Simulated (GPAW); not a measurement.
# Calculated records

```xyz
5
Lattice="2.864 0.000 0.000 1.432 2.480 0.000 0.000 0.000 21.515" Properties=species:S:1:pos:R:3 subject="H/Al(111): simulated STM images" method="GPAW, PAW setups; slab in vacuum (and 1 further level or step)" program="GPAW 26.7.0" settings_of_one_run="mode pw, cutoff 500 eV, PBE, k mesh (13, 13), fermi-dirac smearing, smearing width 0.1 eV, nbands 200, dipole on, probe 4.8 Å, height 3.5 Å, STM (-1.5, 2) V" cost="3 runs, 5.3 min in all on 1 thread of Arm Neoverse V2, shared host (the runs of this entry)" notes="The in-plane lattice was kept as typed, which isn’t the functional’s own and leaves some strain; spin-orbit coupling and temperature are left out." work_function_upper_and_lower_face="4.160 and 4.117 eV" dipole_along_the_normal="-0.00171 e Å" corrugation_at_minus_1p5_v="0.0191 Å" corrugation_at_2_v="0.0116 Å"
Al    0.000    0.000    7.000
Al    1.432    0.827    9.338
Al    2.864    1.653   11.672
Al    0.000    0.000   14.052
H     2.864    1.653   15.094
```

[Logs are printed without paths, hosts, clocks, repeated set-up lines and the standing remarks that a program may print on its own settings, such as how far it seeks lower states.]

[Hosts, paths, dates, database ids (printed as entryN), source tags and the programs' standing remarks are cut or masked in the printed files.]
